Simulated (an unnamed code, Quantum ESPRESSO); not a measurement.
# Band line-up of the CdS/GaAs(110) superlattice, 5 + 5 layers, a = 5.728 Å, part 3 of 7

Wanted: the band alignment of the CdS/GaAs(110) superlattice, 5 + 5 layers, a = 5.728 Å.

Quantum ESPRESSO 7.5; plane-wave DFT, LDA, GBRV ultrasoft pseudopotentials; cross-check by the unnamed code with PAW datasets.

So far. Step 3 (Self-consistent run of bulk CdS): The run needed 8 iterations to bring the estimated error under 1e-07 Ry.

### 7. Self-consistent run of bulk GaAs

System of this step: GaAs, zinc blende at a = 5.728 Å. Symmetry: F-43m, No. 216, cubic system. Conventional cell: a = 5.728 Å, b = 5.728 Å, c = 5.728 Å, α = 90.00°, β = 90.00°, γ = 90.00°. Nearest to Ga lie 4 As at 2.48 Å. Nearest to As lie 4 Ga at 2.48 Å. Farther neighbours are not listed.

b.in

```
&control
  prefix = 'b'
  outdir = './out'
  pseudo_dir = './pseudo'
  calculation = 'scf'
  tprnfor = .true.
/
&system
  ibrav = 0
  nat = 4
  ntyp = 2
  ecutwfc = 40
  ecutrho = 200
  occupations = 'smearing'
  smearing = 'fd'
  degauss = 0.002
/
&electrons
  conv_thr = 1e-07
  mixing_beta = 0.5
  electron_maxstep = 120
/
ATOMIC_SPECIES
  Ga  69.7230  ga_lda_v1.4.uspp.F.UPF
  As  74.9216  as_lda_v1.uspp.F.UPF
CELL_PARAMETERS angstrom
  5.72800000000000 0.00000000000000 0.00000000000000
  0.00000000000000 4.05030764263654 0.00000000000000
  0.00000000000000 0.00000000000000 4.05030764263654
ATOMIC_POSITIONS crystal
  Ga  0.000000000000 0.000000000000 0.000000000000
  As  0.250000000000 0.500000000000 0.000000000000
  Ga  0.500000000000 0.500000000000 0.500000000000
  As  0.750000000000 0.000000000000 0.500000000000
K_POINTS automatic
  6 8 8 0 0 0
```

Launch:

```bash
> OMP_NUM_THREADS=1 mpirun -n 8 pw.x -nk 8 -in b.in > b.out
```

The program printed:

```text
[banner, memory and clock lines left out]
Program PWSCF v.7.5 starts

          URL

     Found identity + ( -0.5000 -0.5000 -0.5000) symmetry
     This is a supercell, fractional translations are disabled
     Message from routine setup:
     using ibrav=0 with symmetry is DISCOURAGED, use correct ibrav instead

     G-vector sticks info

     bravais-lattice index     =            0
     lattice parameter (alat)  =      10.8244  a.u.
     unit-cell volume          =     634.1261 (a.u.)^3
     number of atoms/cell      =            4
     number of atomic types    =            2
     number of electrons       =        48.00
     number of Kohn-Sham states=           29
     kinetic-energy cutoff     =      40.0000  Ry
     charge density cutoff     =     200.0000  Ry
     scf convergence threshold =      1.0E-07
     mixing beta               =       0.5000
     number of iterations used =            8  plain     mixing
     Exchange-correlation= SLA  PZ   NOGX NOGC
                           (   1   1   0   0   0   0   0)

     celldm(1)=  10.824351  celldm(2)=   0.000000  celldm(3)=   0.000000
     celldm(4)=   0.000000  celldm(5)=   0.000000  celldm(6)=   0.000000

     crystal axes: (cart. coord. in units of alat)
               a(1) = (   1.000000   0.000000   0.000000 )
               a(2) = (   0.000000   0.707107   0.000000 )
               a(3) = (   0.000000   0.000000   0.707107 )

     reciprocal axes: (cart. coord. in units 2 pi/alat)
               b(1) = (  1.000000  0.000000  0.000000 )
               b(2) = (  0.000000  1.414214  0.000000 )
               b(3) = (  0.000000  0.000000  1.414214 )

     PseudoPot. # 1 for Ga read from file:
     ./pseudo/ga_lda_v1.4.uspp.F.UPF
     Pseudo is Ultrasoft + core correction, Zval = 19.0
     Generated by new atomic code, or converted to UPF format
     Using radial grid of  871 points,  6 beta functions with:
                l(1) =   0
                l(2) =   0
                l(3) =   1
                l(4) =   1
                l(5) =   2
                l(6) =   2
     Q(r) pseudized with  8 coefficients,  rinner =    1.250   1.250   1.250
                                                       1.250   1.250

     PseudoPot. # 2 for As read from file:
     ./pseudo/as_lda_v1.uspp.F.UPF
     Pseudo is Ultrasoft + core correction, Zval =  5.0
     Generated by new atomic code, or converted to UPF format
     Using radial grid of  875 points,  6 beta functions with:
                l(1) =   0
                l(2) =   0
                l(3) =   1
                l(4) =   1
                l(5) =   2
                l(6) =   2
     Q(r) pseudized with  8 coefficients,  rinner =    1.300   1.300   1.300
                                                       1.300   1.300

     atomic species   valence    mass     pseudopotential
     Ga               19.00    69.72300     Ga( 1.00)
     As                5.00    74.92160     As( 1.00)

      8 Sym. Ops. (no inversion) found

   Cartesian axes

     site n.     atom                  positions (alat units)
         1        Ga     tau(   1) = (   0.0000000   0.0000000   0.0000000  )
         2        As     tau(   2) = (   0.2500000   0.3535534   0.0000000  )
         3        Ga     tau(   3) = (   0.5000000   0.3535534   0.3535534  )
         4        As     tau(   4) = (   0.7500000   0.0000000   0.3535534  )

     number of k points=    60  Fermi-Dirac smearing, width (Ry)=  0.0020
                       cart. coord. in units 2pi/alat
        k(    1) = (   0.0000000   0.0000000   0.0000000), wk =   0.0052083
        k(    2) = (   0.0000000   0.0000000   0.1767767), wk =   0.0208333
        k(    3) = (   0.0000000   0.0000000   0.3535534), wk =   0.0208333
        k(    4) = (   0.0000000   0.0000000   0.5303301), wk =   0.0208333
        k(    5) = (   0.0000000   0.0000000  -0.7071068), wk =   0.0104167
        k(    6) = (   0.0000000   0.1767767   0.1767767), wk =   0.0208333
        k(    7) = (   0.0000000   0.1767767   0.3535534), wk =   0.0416667
        k(    8) = (   0.0000000   0.1767767   0.5303301), wk =   0.0416667
        k(    9) = (   0.0000000   0.1767767  -0.7071068), wk =   0.0208333
        k(   10) = (   0.0000000   0.3535534   0.3535534), wk =   0.0208333
        k(   11) = (   0.0000000   0.3535534   0.5303301), wk =   0.0416667
        k(   12) = (   0.0000000   0.3535534  -0.7071068), wk =   0.0208333
        k(   13) = (   0.0000000   0.5303301   0.5303301), wk =   0.0208333
        k(   14) = (   0.0000000   0.5303301  -0.7071068), wk =   0.0208333
        k(   15) = (   0.0000000  -0.7071068  -0.7071068), wk =   0.0052083
        k(   16) = (   0.1666667   0.0000000   0.0000000), wk =   0.0104167
        k(   17) = (   0.1666667   0.0000000   0.1767767), wk =   0.0416667
        k(   18) = (   0.1666667   0.0000000   0.3535534), wk =   0.0416667
        k(   19) = (   0.1666667   0.0000000   0.5303301), wk =   0.0416667
        k(   20) = (   0.1666667   0.0000000  -0.7071068), wk =   0.0208333
        k(   21) = (   0.1666667   0.1767767   0.1767767), wk =   0.0416667
        k(   22) = (   0.1666667   0.1767767   0.3535534), wk =   0.0833333
        k(   23) = (   0.1666667   0.1767767   0.5303301), wk =   0.0833333
        k(   24) = (   0.1666667   0.1767767  -0.7071068), wk =   0.0416667
        k(   25) = (   0.1666667   0.3535534   0.3535534), wk =   0.0416667
        k(   26) = (   0.1666667   0.3535534   0.5303301), wk =   0.0833333
        k(   27) = (   0.1666667   0.3535534  -0.7071068), wk =   0.0416667
        k(   28) = (   0.1666667   0.5303301   0.5303301), wk =   0.0416667
        k(   29) = (   0.1666667   0.5303301  -0.7071068), wk =   0.0416667
        k(   30) = (   0.1666667  -0.7071068  -0.7071068), wk =   0.0104167
        k(   31) = (   0.3333333   0.0000000   0.0000000), wk =   0.0104167
        k(   32) = (   0.3333333   0.0000000   0.1767767), wk =   0.0416667
        k(   33) = (   0.3333333   0.0000000   0.3535534), wk =   0.0416667
        k(   34) = (   0.3333333   0.0000000   0.5303301), wk =   0.0416667
        k(   35) = (   0.3333333   0.0000000  -0.7071068), wk =   0.0208333
        k(   36) = (   0.3333333   0.1767767   0.1767767), wk =   0.0416667
        k(   37) = (   0.3333333   0.1767767   0.3535534), wk =   0.0833333
        k(   38) = (   0.3333333   0.1767767   0.5303301), wk =   0.0833333
        k(   39) = (   0.3333333   0.1767767  -0.7071068), wk =   0.0416667
        k(   40) = (   0.3333333   0.3535534   0.3535534), wk =   0.0416667
        k(   41) = (   0.3333333   0.3535534   0.5303301), wk =   0.0833333
[...]
9.2938   9.3146  10.3924  11.6843  11.6871

          k = 0.3333 0.3536 0.5303 (  2705 PWs)   bands (ev):

   -87.4079 -87.4078 -87.4076 -87.4075 -87.4075 -87.4074  -8.3597  -8.3517
    -8.2593  -8.2563  -8.2543  -8.2507  -8.2168  -8.2151  -8.2070  -8.2048
    -4.4426  -3.9744   0.1350   0.7609   2.9289   3.6662   4.7285   4.7793
     8.7273   9.2377  10.5143  11.7412  11.7487

          k = 0.3333 0.3536-0.7071 (  2700 PWs)   bands (ev):

   -87.4078 -87.4077 -87.4076 -87.4076 -87.4074 -87.4074  -8.3590  -8.3590
    -8.2567  -8.2566  -8.2512  -8.2512  -8.2168  -8.2168  -8.2047  -8.2047
    -4.0878  -4.0878   0.2003   0.2003   3.3576   3.3576   4.6205   4.6205
     8.7530   8.7530  11.1601  11.1601  12.4688

          k = 0.3333 0.5303 0.5303 (  2709 PWs)   bands (ev):

   -87.4079 -87.4079 -87.4076 -87.4075 -87.4075 -87.4074  -8.3655  -8.3617
    -8.2544  -8.2526  -8.2466  -8.2454  -8.2206  -8.2193  -8.2054  -8.2039
    -4.0827  -3.7825   0.0181   0.4011   2.7146   3.2835   4.1404   4.3992
     8.5972   9.7173  10.0624  11.6073  11.7559

          k = 0.3333 0.5303-0.7071 (  2704 PWs)   bands (ev):

   -87.4078 -87.4078 -87.4076 -87.4075 -87.4075 -87.4074  -8.3670  -8.3670
    -8.2518  -8.2518  -8.2435  -8.2434  -8.2214  -8.2214  -8.2039  -8.2039
    -3.8007  -3.8007   0.0386   0.0386   3.0314   3.0315   3.9971   3.9971
     9.0384   9.0384  10.6745  10.6745  12.5920

          k = 0.3333-0.7071-0.7071 (  2696 PWs)   bands (ev):

   -87.4078 -87.4077 -87.4076 -87.4076 -87.4074 -87.4074  -8.3703  -8.3703
    -8.2498  -8.2498  -8.2407  -8.2407  -8.2229  -8.2229  -8.2034  -8.2034
    -3.6595  -3.6595  -0.1021  -0.1021   3.2884   3.2884   3.4286   3.4286
     9.6570   9.6570   9.7712   9.7712  13.3488

          k =-0.5000 0.0000 0.0000 (  2710 PWs)   bands (ev):

   -87.4078 -87.4077 -87.4076 -87.4076 -87.4075 -87.4075  -8.3360  -8.3360
    -8.2600  -8.2600  -8.2599  -8.2599  -8.2201  -8.2200  -8.2040  -8.2039
    -5.1552  -5.1552   2.3348   2.3348   4.8785   4.8785   4.8785   4.8785
     8.3853   8.3853   9.5214   9.5214  12.9007

          k =-0.5000 0.0000 0.1768 (  2694 PWs)   bands (ev):

   -87.4077 -87.4077 -87.4075 -87.4074 -87.4074 -87.4074  -8.3365  -8.3364
    -8.2620  -8.2619  -8.2605  -8.2605  -8.2183  -8.2183  -8.2044  -8.2043
    -5.0642  -5.0642   1.9954   1.9954   4.7157   4.7157   4.9451   4.9451
     8.7886   8.7886   9.7767   9.7767  12.1350

          k =-0.5000 0.0000 0.3536 (  2708 PWs)   bands (ev):

   -87.4079 -87.4078 -87.4075 -87.4075 -87.4075 -87.4075  -8.3400  -8.3400
    -8.2644  -8.2644  -8.2619  -8.2618  -8.2139  -8.2138  -8.2053  -8.2052
    -4.8203  -4.8203   1.1523   1.1523   4.7600   4.7600   5.1176   5.1176
     8.5079   8.5079  10.5290  10.5290  11.9421

          k =-0.5000 0.0000 0.5303 (  2732 PWs)   bands (ev):

   -87.4080 -87.4080 -87.4077 -87.4077 -87.4076 -87.4076  -8.3463  -8.3463
    -8.2644  -8.2644  -8.2633  -8.2633  -8.2089  -8.2089  -8.2061  -8.2061
    -4.5274  -4.5274   0.3305   0.3305   5.1215   5.1215   5.3110   5.3110
     7.6902   7.6902  10.8837  10.8837  11.3122

          k =-0.5000 0.0000-0.7071 (  2700 PWs)   bands (ev):

   -87.4078 -87.4078 -87.4075 -87.4075 -87.4075 -87.4075  -8.3495  -8.3495
    -8.2639  -8.2639  -8.2638  -8.2638  -8.2066  -8.2066  -8.2064  -8.2063
    -4.3846  -4.3846  -0.0101  -0.0101   5.3987   5.3987   5.3990   5.3990
     7.2224   7.2224  11.0585  11.0585  11.0586

          k =-0.5000 0.1768 0.1768 (  2694 PWs)   bands (ev):

   -87.4077 -87.4076 -87.4075 -87.4075 -87.4074 -87.4074  -8.3373  -8.3373
    -8.2630  -8.2630  -8.2606  -8.2606  -8.2169  -8.2169  -8.2051  -8.2051
    -4.9738  -4.9738   1.7908   1.7908   4.1909   4.1909   5.2425   5.2425
     9.3310   9.3310   9.8074   9.8074  11.7448

          k =-0.5000 0.1768 0.3536 (  2712 PWs)   bands (ev):

   -87.4079 -87.4078 -87.4076 -87.4076 -87.4075 -87.4074  -8.3416  -8.3416
    -8.2634  -8.2634  -8.2612  -8.2612  -8.2132  -8.2132  -8.2067  -8.2066
    -4.7313  -4.7313   1.1233   1.1233   3.9698   3.9698   5.4047   5.4047
     8.9123   8.9123  10.7280  10.7281  11.8284

          k =-0.5000 0.1768 0.5303 (  2726 PWs)   bands (ev):

   -87.4079 -87.4079 -87.4077 -87.4077 -87.4076 -87.4076  -8.3483  -8.3483
    -8.2623  -8.2623  -8.2615  -8.2615  -8.2089  -8.2089  -8.2079  -8.2079
    -4.4400  -4.4400   0.3639   0.3639   4.2183   4.2183   5.3609   5.3609
     8.3435   8.3435  10.9469  10.9469  11.4537

          k =-0.5000 0.1768-0.7071 (  2708 PWs)   bands (ev):

   -87.4079 -87.4078 -87.4076 -87.4075 -87.4075 -87.4075  -8.3516  -8.3515
    -8.2626  -8.2625  -8.2606  -8.2606  -8.2085  -8.2085  -8.2067  -8.2067
    -4.2980  -4.2980   0.0365   0.0365   4.4754   4.4754   5.2007   5.2007
     8.1552   8.1552  10.7652  10.7652  11.5092

          k =-0.5000 0.3536 0.3536 (  2720 PWs)   bands (ev):

   -87.4079 -87.4079 -87.4077 -87.4076 -87.4075 -87.4075  -8.3471  -8.3471
    -8.2606  -8.2606  -8.2588  -8.2588  -8.2115  -8.2115  -8.2095  -8.2094
    -4.4923  -4.4923   0.8837   0.8837   3.2586   3.2586   5.3244   5.3244
     9.0133   9.0133  11.8889  11.8898  12.0179

          k =-0.5000 0.3536 0.5303 (  2712 PWs)   bands (ev):

   -87.4079 -87.4079 -87.4076 -87.4076 -87.4075 -87.4075  -8.3542  -8.3542
    -8.2595  -8.2595  -8.2543  -8.2542  -8.2126  -8.2126  -8.2082  -8.2081
    -4.2050  -4.2050   0.3770   0.3770   3.2133   3.2133   4.9285   4.9285
     9.0880   9.0880  11.0847  11.0847  12.3760

          k =-0.5000 0.3536-0.7071 (  2712 PWs)   bands (ev):

   -87.4080 -87.4079 -87.4076 -87.4075 -87.4075 -87.4075  -8.3574  -8.3574
    -8.2593  -8.2592  -8.2523  -8.2523  -8.2135  -8.2135  -8.2068  -8.2068
    -4.0648  -4.0648   0.1078   0.1078   3.3683   3.3683   4.6398   4.6398
     9.2826   9.2826  10.5681  10.5681  12.6307

          k =-0.5000 0.5303 0.5303 (  2696 PWs)   bands (ev):

   -87.4079 -87.4079 -87.4075 -87.4074 -87.4074 -87.4073  -8.3611  -8.3611
    -8.2568  -8.2568  -8.2469  -8.2469  -8.2165  -8.2165  -8.2072  -8.2071
    -3.9222  -3.9222   0.1990   0.1991   2.8407   2.8407   4.2795   4.2795
     9.6487   9.6487  11.5483  11.5483  11.7164

          k =-0.5000 0.5303-0.7071 (  2724 PWs)   bands (ev):

   -87.4080 -87.4080 -87.4077 -87.4076 -87.4076 -87.4075  -8.3641  -8.3641
    -8.2558  -8.2558  -8.2442  -8.2441  -8.2179  -8.2179  -8.2065  -8.2065
    -3.7841  -3.7841   0.0430   0.0430   2.9114   2.9114   3.8867   3.8867
    10.1482  10.1482  10.8956  10.8956  12.1472

          k =-0.5000-0.7071-0.7071 (  2696 PWs)   bands (ev):

   -87.4078 -87.4078 -87.4075 -87.4075 -87.4074 -87.4074  -8.3671  -8.3671
    -8.2542  -8.2542  -8.2412  -8.2412  -8.2194  -8.2194  -8.2061  -8.2061
    -3.6470  -3.6470  -0.0561  -0.0561   3.1061   3.1061   3.2930   3.2930
    10.8355  10.8355  11.0937  11.0937  11.6677

     the Fermi energy is     6.5206 ev

!    total energy              =    -909.64382960 Ry
     estimated scf accuracy    <          3.8E-09 Ry
     smearing contrib. (-TS)   =      -0.00002758 Ry
     internal energy E=F+TS    =    -909.64380202 Ry

     The total energy is F=E-TS. E is the sum of the following terms:
     one-electron contribution =    -822.48493524 Ry
     hartree contribution      =     425.65089106 Ry
     xc contribution           =    -157.66152733 Ry
     ewald contribution        =    -355.14823052 Ry

     convergence has been achieved in  10 iterations

     Forces acting on atoms (cartesian axes, Ry/au):

     atom    1 type  1   force =     0.00000000    0.00000000    0.00000000
     atom    2 type  2   force =    -0.00000002    0.00000000    0.00000000
     atom    3 type  1   force =     0.00000000    0.00000000    0.00000000
     atom    4 type  2   force =     0.00000002    0.00000000    0.00000000

     Total force =     0.000000     Total SCF correction =     0.000001
     SCF correction compared to forces is large: reduce conv_thr to get better values

     XML data file, charge density, pseudopotentials, collected wavefunctions

```

This step gave:

- free energy: -12376.3348 eV
- energy at zero smearing: -12376.3346 eV
- Fermi energy: 6.521 eV

[end of part 3 of 7]

[Logs are printed without paths, hosts, clocks, repeated set-up lines and the standing remarks that a program may print on its own settings, such as how far it seeks lower states.]

[Hosts, paths, dates, database ids (printed as entryN), source tags and the programs' standing remarks are cut or masked in the printed files.]

[Maps of the electrostatic potential energy from the unnamed code leave out the sawtooth potential of an applied field or a dipole correction, so their vacuum need not be flat; planar profiles and work functions include it.]
